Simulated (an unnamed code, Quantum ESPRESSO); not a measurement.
# blue phosphorene, 3×3 cell, one P vacancy: simulated STM images, part 2 of 5

Wanted: constant-height and constant-current maps of blue phosphorene, 3×3 cell, one P vacancy.

Quantum ESPRESSO 7.5; plane-wave DFT, PBE, GBRV ultrasoft pseudopotentials; geometry and cross-check by the unnamed code with PAW datasets.

So far. Step 2 (Relaxation with the unnamed code): The relaxation lowers the energy by 8 meV an atom.

## (3) Self-consistent run

The faces differ, yet the run goes without a dipole correction: the window maps sit close to the surface, but its vacuum levels are no clean work functions.

Level of this step: plane-wave DFT, PBE, GBRV ultrasoft pseudopotentials (Quantum ESPRESSO 7.5).

Contents of scf.in:

```
&control
  prefix = 'scf'
  outdir = './out'
  pseudo_dir = './pseudo'
  calculation = 'scf'
  tprnfor = .true.
/
&system
  ibrav = 0
  nat = 17
  ntyp = 1
  ecutwfc = 40
  ecutrho = 200
  occupations = 'smearing'
  smearing = 'gaussian'
  degauss = 0.01
  nspin = 2
  starting_magnetization(1) = 0.17
/
&electrons
  conv_thr = 1e-07
  mixing_beta = 0.4
  electron_maxstep = 120
  mixing_mode = 'local-TF'
/
ATOMIC_SPECIES
  P   30.9738  p_pbe_v1.5.uspp.F.UPF
CELL_PARAMETERS angstrom
  9.84000000000000 0.00000000000000 0.00000000000000
  -4.92000000000000 8.52168997320000 0.00000000000000
  0.00000000000000 0.00000000000000 16.24000000000000
ATOMIC_POSITIONS crystal
  P   0.225824115840 0.107509350164 0.459052337703
  P   0.225824081695 0.451648064744 0.459052323859
  P   0.226444737967 0.779889025008 0.464145585093
  P   0.553444265680 0.106888520037 0.464145616156
  P   0.554318663047 0.443825992227 0.461363715364
  P   0.553444289852 0.779889052224 0.464145613751
  P   0.881685135099 0.107509258995 0.459052341581
  P   0.889507328533 0.443825964584 0.461363736065
  P   0.889507341749 0.779014715760 0.461363737199
  P   0.111483242063 0.548456328234 0.537886461004
  P   0.111483256734 0.896360246452 0.537886465437
  P   0.436973181071 0.221850193069 0.537886483098
  P   0.436973169212 0.548456329110 0.537886470422
  P   0.444444384350 0.888888839578 0.543272421206
  P   0.784876960172 0.221850138551 0.537886503381
  P   0.777777789231 0.555555567440 0.537546352010
  P   0.784876946606 0.896360191622 0.537886496772
K_POINTS automatic
  3 3 1 0 0 0
```

Launch:

```sh
OMP_NUM_THREADS=1 mpirun -n 4 pw.x -nk 1 -in scf.in > scf.out
```

The log of the run:

```text
Program PWSCF v.7.5 starts
[citation notice left out]

     Parallel version (MPI & OpenMP), running on       4 processor cores
     Number of MPI processes:                 4
     Threads/MPI process:                     1

     MPI processes distributed on     1 nodes
[...]
Current dimensions of program PWSCF are:
     Max number of different atomic species (ntypx) = 10
     Max number of k-points (npk) =  40000
     Max angular momentum in pseudopotentials (lmaxx) =  4
     Message from routine setup:
     using ibrav=0 with symmetry is DISCOURAGED, use correct ibrav instead

     R & G space division:  proc/nbgrp/npool/nimage =       4
     Subspace diagonalization in iterative solution of the eigenvalue problem:
     a serial algorithm will be used

     Parallelization info
     --------------------
     sticks:   dense  smooth     PW     G-vecs:    dense   smooth      PW
     Min        1187     952    256               109715    78537   10930
     Max        1189     957    257               109721    78538   10937
     Sum        4753    3817   1027               438871   314151   43737

     Using Slab Decomposition

     bravais-lattice index     =            0
     lattice parameter (alat)  =      18.5949  a.u.
     unit-cell volume          =    9189.7449 (a.u.)^3
     number of atoms/cell      =           17
     number of atomic types    =            1
     number of electrons       =        85.00
     number of Kohn-Sham states=           52
     kinetic-energy cutoff     =      40.0000  Ry
     charge density cutoff     =     200.0000  Ry
     scf convergence threshold =      1.0E-07
     mixing beta               =       0.4000
     number of iterations used =            8  local-TF  mixing
     Exchange-correlation=  SLA  PW   PBX  PBC
                           (   1   4   3   4   0   0   0)

     celldm(1)=  18.594905  celldm(2)=   0.000000  celldm(3)=   0.000000
     celldm(4)=   0.000000  celldm(5)=   0.000000  celldm(6)=   0.000000

     crystal axes: (cart. coord. in units of alat)
               a(1) = (   1.000000   0.000000   0.000000 )
               a(2) = (  -0.500000   0.866025   0.000000 )
               a(3) = (   0.000000   0.000000   1.650407 )

     reciprocal axes: (cart. coord. in units 2 pi/alat)
               b(1) = (  1.000000  0.577350 -0.000000 )
               b(2) = (  0.000000  1.154701  0.000000 )
               b(3) = (  0.000000 -0.000000  0.605911 )

     PseudoPot. # 1 for P  read from file:
     ./pseudo/p_pbe_v1.5.uspp.F.UPF
     Pseudo is Ultrasoft + core correction, Zval =  5.0
     Generated by new atomic code, or converted to UPF format
     Using radial grid of  903 points,  6 beta functions with:
                l(1) =   0
                l(2) =   0
                l(3) =   1
                l(4) =   1
                l(5) =   2
                l(6) =   2
     Q(r) pseudized with  8 coefficients,  rinner =    1.300   1.300   1.300
                                                       1.300   1.300

     atomic species   valence    mass     pseudopotential
     P                 5.00    30.97380     P ( 1.00)

     Starting magnetic structure
     atomic species   magnetization
     P               0.170

      6 Sym. Ops. (no inversion) found ( 4 have fractional translation)

   Cartesian axes

     site n.     atom                  positions (alat units)
         1        P      tau(   1) = (   0.1720694   0.0931058   0.7576230  )
         2        P      tau(   2) = (   0.0000000   0.3911387   0.7576229  )
         3        P      tau(   3) = (  -0.1634998   0.6754037   0.7660289  )
         4        P      tau(   4) = (   0.5000000   0.0925682   0.7660289  )
         5        P      tau(   5) = (   0.3324057   0.3843646   0.7614377  )
         6        P      tau(   6) = (   0.1634998   0.6754037   0.7660289  )
         7        P      tau(   7) = (   0.8279305   0.0931057   0.7576230  )
         8        P      tau(   8) = (   0.6675943   0.3843646   0.7614377  )
         9        P      tau(   9) = (   0.5000000   0.6746465   0.7614377  )
        10        P      tau(  10) = (  -0.1627449   0.4749771   0.8877313  )
        11        P      tau(  11) = (  -0.3366969   0.7762707   0.8877313  )
        12        P      tau(  12) = (   0.3260481   0.1921279   0.8877314  )
        13        P      tau(  13) = (   0.1627450   0.4749771   0.8877313  )
        14        P      tau(  14) = (  -0.0000000   0.7698003   0.8966203  )
        15        P      tau(  15) = (   0.6739519   0.1921279   0.8877314  )
        16        P      tau(  16) = (   0.5000000   0.4811252   0.8871700  )
        17        P      tau(  17) = (   0.3366969   0.7762707   0.8877314  )

     number of k points=     3  Gaussian smearing, width (Ry)=  0.0100
                       cart. coord. in units 2pi/alat
        k(    1) = (   0.0000000   0.0000000   0.0000000), wk =   0.1111111
        k(    2) = (   0.0000000   0.3849002   0.0000000), wk =   0.6666667
        k(    3) = (   0.3333333   0.5773503   0.0000000), wk =   0.2222222

     Dense  grid:   438871 G-vectors     FFT dimensions: (  90,  90, 144)

     Smooth grid:   314151 G-vectors     FFT dimensions: (  75,  75, 125)

     Generating pointlists ...
     new r_m :   0.0926 (alat units)  1.7227 (a.u.) for type    1

     Initial potential from superposition of free atoms

     starting charge      84.9973, renormalised to      85.0000

     negative rho (up, down):  2.997E-04 2.126E-04
     Starting wfcs are   68 randomized atomic wfcs

     Self-consistent Calculation

     iteration #  1     ecut=    40.00 Ry     beta= 0.40
     Davidson diagonalization with overlap
     ethr =  1.00E-02,  avg # of iterations =  2.5

     Threshold (ethr) on eigenvalues was too large:
     Diagonalizing with lowered threshold

     Davidson diagonalization with overlap
     ethr =  3.28E-04,  avg # of iterations =  3.2

     negative rho (up, down):  1.415E-05 7.269E-06

     total energy              =    -263.56356368 Ry
     estimated scf accuracy    <       0.28739483 Ry

     total magnetization       =     0.93 Bohr mag/cell
     absolute magnetization    =     1.17 Bohr mag/cell

     iteration #  2     ecut=    40.00 Ry     beta= 0.40
[...]
absolute magnetization    =     0.08 Bohr mag/cell

     iteration # 11     ecut=    40.00 Ry     beta= 0.40
[...]
negative rho (up, down):  5.937E-04 5.925E-04

[...]
total energy              =    -263.62000384 Ry
     estimated scf accuracy    <       0.00000048 Ry

     total magnetization       =     0.07 Bohr mag/cell
     absolute magnetization    =     0.08 Bohr mag/cell

     iteration # 12     ecut=    40.00 Ry     beta= 0.40
[...]
negative rho (up, down):  6.469E-04 6.458E-04

[...]
total energy              =    -263.62000514 Ry
     estimated scf accuracy    <       0.00000018 Ry

     total magnetization       =     0.07 Bohr mag/cell
     absolute magnetization    =     0.07 Bohr mag/cell

     iteration # 13     ecut=    40.00 Ry     beta= 0.40
[...]
negative rho (up, down):  6.433E-04 6.429E-04

     Magnetic moment per site  (integrated on atomic sphere of radius R)
     atom   1 (R=0.093)  charge=  2.3764  magn=  0.0064
     atom   2 (R=0.093)  charge=  2.3764  magn=  0.0064
     atom   3 (R=0.093)  charge=  2.3905  magn=  0.0012
     atom   4 (R=0.093)  charge=  2.3905  magn=  0.0012
     atom   5 (R=0.093)  charge=  2.4155  magn= -0.0000
     atom   6 (R=0.093)  charge=  2.3905  magn=  0.0012
     atom   7 (R=0.093)  charge=  2.3764  magn=  0.0064
     atom   8 (R=0.093)  charge=  2.4155  magn= -0.0000
     atom   9 (R=0.093)  charge=  2.4155  magn= -0.0000
     atom  10 (R=0.093)  charge=  2.4159  magn=  0.0005
     atom  11 (R=0.093)  charge=  2.4159  magn=  0.0005
     atom  12 (R=0.093)  charge=  2.4159  magn=  0.0005
     atom  13 (R=0.093)  charge=  2.4159  magn=  0.0005
     atom  14 (R=0.093)  charge=  2.4196  magn= -0.0002
     atom  15 (R=0.093)  charge=  2.4159  magn=  0.0005
     atom  16 (R=0.093)  charge=  2.4124  magn= -0.0001
     atom  17 (R=0.093)  charge=  2.4159  magn=  0.0005

[...]
End of self-consistent calculation

 ------ SPIN UP ------------

          k = 0.0000 0.0000 0.0000 ( 39331 PWs)   bands (ev):

   -17.0892 -15.5704 -15.5358 -15.5358 -15.4286 -15.4286 -14.3140 -12.8003
   -12.6184 -12.6184 -11.3517 -10.2543 -10.2403 -10.2403  -9.7619  -9.7619
    -9.5256  -8.1626  -8.1626  -7.2772  -7.1543  -7.1543  -6.9234  -6.9234
    -6.6449  -5.2095  -5.0957  -5.0595  -5.0595  -4.9876  -4.8654  -4.8349
    -4.8349  -4.0599  -4.0599  -3.9407  -3.5003  -3.4502  -3.4366  -3.4366
    -3.3899  -3.3899  -1.7864  -1.7863  -1.1666  -1.1666  -0.9799  -0.7662
    -0.7661  -0.5153  -0.5153  -0.4446

          k = 0.0000 0.3849 0.0000 ( 39272 PWs)   bands (ev):

   -16.9166 -16.3239 -15.8487 -15.5964 -14.7814 -14.5770 -14.1318 -13.7952
   -12.8660 -11.7426 -11.6645 -11.1065 -10.8217  -9.9720  -9.4217  -9.3942
    -9.2767  -7.7236  -7.6554  -7.1327  -6.9581  -6.8931  -6.6317  -6.5352
    -6.2985  -6.0177  -5.8588  -5.7363  -5.5048  -5.4835  -5.0317  -4.9682
    -4.4912  -4.2768  -4.2319  -4.0357  -3.8334  -3.7340  -3.5321  -3.3651
    -3.2404  -3.2040  -2.5196  -1.8631  -0.8905  -0.5208  -0.3604  -0.2956
    -0.1329  -0.0814   0.1692   0.1877

          k = 0.3333 0.5774 0.0000 ( 39273 PWs)   bands (ev):

   -16.6698 -16.5877 -16.2158 -15.0092 -14.9680 -14.4388 -13.9919 -13.8991
   -12.9805 -12.0046 -11.7232 -11.2983 -10.4737 -10.1606  -9.4608  -9.2970
    -9.1996  -7.3984  -7.0194  -6.8974  -6.7552  -6.7170  -6.6575  -6.5560
    -6.4990  -6.3078  -6.0138  -5.8612  -5.8379  -5.5631  -5.3388  -4.9079
    -4.7266  -4.4281  -4.4162  -4.3374  -3.6207  -3.5567  -3.5161  -3.4922
    -3.2453  -3.0792  -2.9368  -2.1357  -0.1831   0.1364   0.1936   0.2435
     0.3076   0.3358   0.3359   0.4470

 ------ SPIN DOWN ----------

          k = 0.0000 0.0000 0.0000 ( 39331 PWs)   bands (ev):

   -17.0869 -15.5701 -15.5317 -15.5317 -15.4263 -15.4263 -14.3088 -12.7987
   -12.6137 -12.6137 -11.3452 -10.2528 -10.2392 -10.2392  -9.7552  -9.7552
    -9.5233  -8.1604  -8.1604  -7.2764  -7.1525  -7.1525  -6.9185  -6.9185
    -6.6415  -5.1972  -5.0928  -5.0579  -5.0579  -4.9864  -4.8628  -4.8322
    -4.8322  -4.0558  -4.0558  -3.9323  -3.4940  -3.4483  -3.4344  -3.4344
    -3.3865  -3.3865  -1.7656  -1.7656  -1.1651  -1.1651  -0.9779  -0.7639
    -0.7639  -0.5114  -0.5114  -0.4403

          k = 0.0000 0.3849 0.0000 ( 39272 PWs)   bands (ev):

   -16.9143 -16.3216 -15.8454 -15.5938 -14.7783 -14.5744 -14.1280 -13.7921
   -12.8603 -11.7401 -11.6621 -11.1011 -10.8183  -9.9671  -9.4188  -9.3889
    -9.2744  -7.7209  -7.6537  -7.1301  -6.9561  -6.8901  -6.6272  -6.5322
    -6.2961  -6.0156  -5.8567  -5.7332  -5.5020  -5.4814  -5.0284  -4.9655
    -4.4821  -4.2748  -4.2290  -4.0331  -3.8286  -3.7313  -3.5274  -3.3569
    -3.2377  -3.2004  -2.4980  -1.8403  -0.8885  -0.5191  -0.3595  -0.2931
    -0.1301  -0.0797   0.1725   0.1900

          k = 0.3333 0.5774 0.0000 ( 39273 PWs)   bands (ev):

   -16.6671 -16.5864 -16.2120 -15.0083 -14.9634 -14.4358 -13.9878 -13.8964
   -12.9756 -12.0027 -11.7182 -11.2948 -10.4712 -10.1537  -9.4560  -9.2934
    -9.1978  -7.3934  -7.0174  -6.8953  -6.7529  -6.7151  -6.6551  -6.5544
    -6.4972  -6.3044  -6.0112  -5.8570  -5.8350  -5.5606  -5.3358  -4.9052
    -4.7241  -4.4265  -4.4134  -4.3332  -3.6172  -3.5520  -3.5142  -3.4866
    -3.2441  -3.0591  -2.9198  -2.1142  -0.1805   0.1378   0.1958   0.2444
     0.3091   0.3370   0.3385   0.4482

     the Fermi energy is    -2.5292 ev

!    total energy              =    -263.62000620 Ry
     estimated scf accuracy    <       0.00000007 Ry
     smearing contrib. (-TS)   =      -0.00365622 Ry
     internal energy E=F+TS    =    -263.61634998 Ry

     The total energy is F=E-TS. E is the sum of the following terms:
     one-electron contribution =    -998.52704952 Ry
     hartree contribution      =     512.07652273 Ry
     xc contribution           =     -99.65996455 Ry
     ewald contribution        =     322.49414137 Ry

     total magnetization       =     0.06 Bohr mag/cell
     absolute magnetization    =     0.06 Bohr mag/cell

     convergence has been achieved in  13 iterations

     negative rho (up, down):  6.433E-04 6.429E-04

     Forces acting on atoms (cartesian axes, Ry/au):

     atom    1 type  1   force =     0.00041153   -0.00023760    0.00002452
     atom    2 type  1   force =     0.00000000    0.00047519    0.00002452
     atom    3 type  1   force =    -0.00007343   -0.00004239    0.00006343
     atom    4 type  1   force =     0.00000000    0.00008479    0.00006343
     atom    5 type  1   force =     0.00003154    0.00001821    0.00020162
     atom    6 type  1   force =     0.00007343   -0.00004239    0.00006343
     atom    7 type  1   force =    -0.00041153   -0.00023760    0.00002452
     atom    8 type  1   force =    -0.00003154    0.00001821    0.00020162
     atom    9 type  1   force =     0.00000000   -0.00003641    0.00020162
     atom   10 type  1   force =     0.00012199   -0.00016087    0.00003311
     atom   11 type  1   force =    -0.00007832    0.00018608    0.00003311
     atom   12 type  1   force =    -0.00020031   -0.00002521    0.00003311
     atom   13 type  1   force =    -0.00012199   -0.00016087    0.00003311
     atom   14 type  1   force =     0.00000000    0.00000000   -0.00046407
     atom   15 type  1   force =     0.00020031   -0.00002521    0.00003311
     atom   16 type  1   force =     0.00000000    0.00000000   -0.00060330
     atom   17 type  1   force =     0.00007832    0.00018608    0.00003311

     Total force =     0.001292     Total SCF correction =     0.000124

[...]
=------------------------------------------------------------------------------=
   JOB DONE.
=------------------------------------------------------------------------------=
```

This step gave:

- free energy: -3586.7329 eV
- energy at zero smearing: -3586.7080 eV
- Fermi energy: -2.529 eV
- magnetization: 0.06 μB
- absolute magnetization: 0.06 μB

## (4) Electrostatic potential

The electrostatic potential (plot_num = 11) is written and averaged over planes.

Contents of pot.in:

```
&inputpp
  prefix = 'scf'
  outdir = './out'
  filplot = 'pot.dat'
  plot_num = 11
/
```

Launch:

```sh
OMP_NUM_THREADS=1 mpirun -n 4 pp.x -in pot.in > pot.out
```

The log of the run:

```text
[banner, memory and clock lines left out]
Program POST-PROC v.7.5 starts

          URL

     ./out/scf.save/

     IMPORTANT: XC functional enforced from input :
     Exchange-correlation= PBE
                           (   1   4   3   4   0   0   0)
     Any further DFT definition will be discarded
     Please, verify this is what you really want

     negative rho (up, down):  6.433E-04 6.429E-04

     Calling punch_plot, plot_num =  11
     Writing data to file  pot.dat
     Message from routine chdens:
     namelist plot not found or invalid, exiting
```

Read from the output:

- slope of the potential above: 0.004943 eV/Å
- upper vacuum line continued to the top atoms, over the Fermi level: 5.432 eV
- slope of the potential below: 0.004799 eV/Å
- lower vacuum line continued to the bottom atoms, over the Fermi level: 5.504 eV

Electrostatic potential energy of an electron; zero at the Fermi level. The potential energy, planar mean by z:

z (Å), potential energy, planar mean (eV) and a bar from the least value:
```
      0.0        5.5 ##############################
      0.5        5.5 ##############################
      1.0        5.5 ##############################
      1.5        5.5 ##############################
      2.0        5.5 ##############################
      2.5        5.5 ##############################
      3.0        5.5 ##############################
      3.5        5.5 ##############################
      4.0        5.5 ##############################
      4.5        5.5 ##############################
      5.0        5.5 ##############################
      5.5        5.3 ##############################
      6.0        4.8 #############################
      6.5        2.7 ##########################
      7.0       -5.0 #############
      7.5      -13.2 
      8.0       -8.9 #######
      8.5      -10.7 ####
      9.0       -8.8 #######
      9.5        0.6 ######################
     10.0        4.2 ############################
     10.5        5.2 #############################
     11.0        5.4 ##############################
     11.5        5.4 ##############################
     12.0        5.4 ##############################
     12.5        5.4 ##############################
     13.0        5.5 ##############################
     13.5        5.5 ##############################
     14.0        5.5 ##############################
     14.5        5.5 ##############################
     15.0        5.5 ##############################
     15.5        5.5 ##############################
     16.0        5.5 ##############################
```

A straight line through the vacuum has a slope of 5 meV/Å; the tail of the density may enter that fit.

(Part 2 of 5 ends here.)

[Logs are printed without paths, hosts, clocks, repeated set-up lines and the standing remarks that a program may print on its own settings, such as how far it seeks lower states.]

[Hosts, paths, dates, database ids (printed as entryN), source tags and the programs' standing remarks are cut or masked in the printed files.]

[Maps of the electrostatic potential energy from the unnamed code leave out the sawtooth potential of an applied field or a dipole correction, so their vacuum need not be flat; planar profiles and work functions include it.]
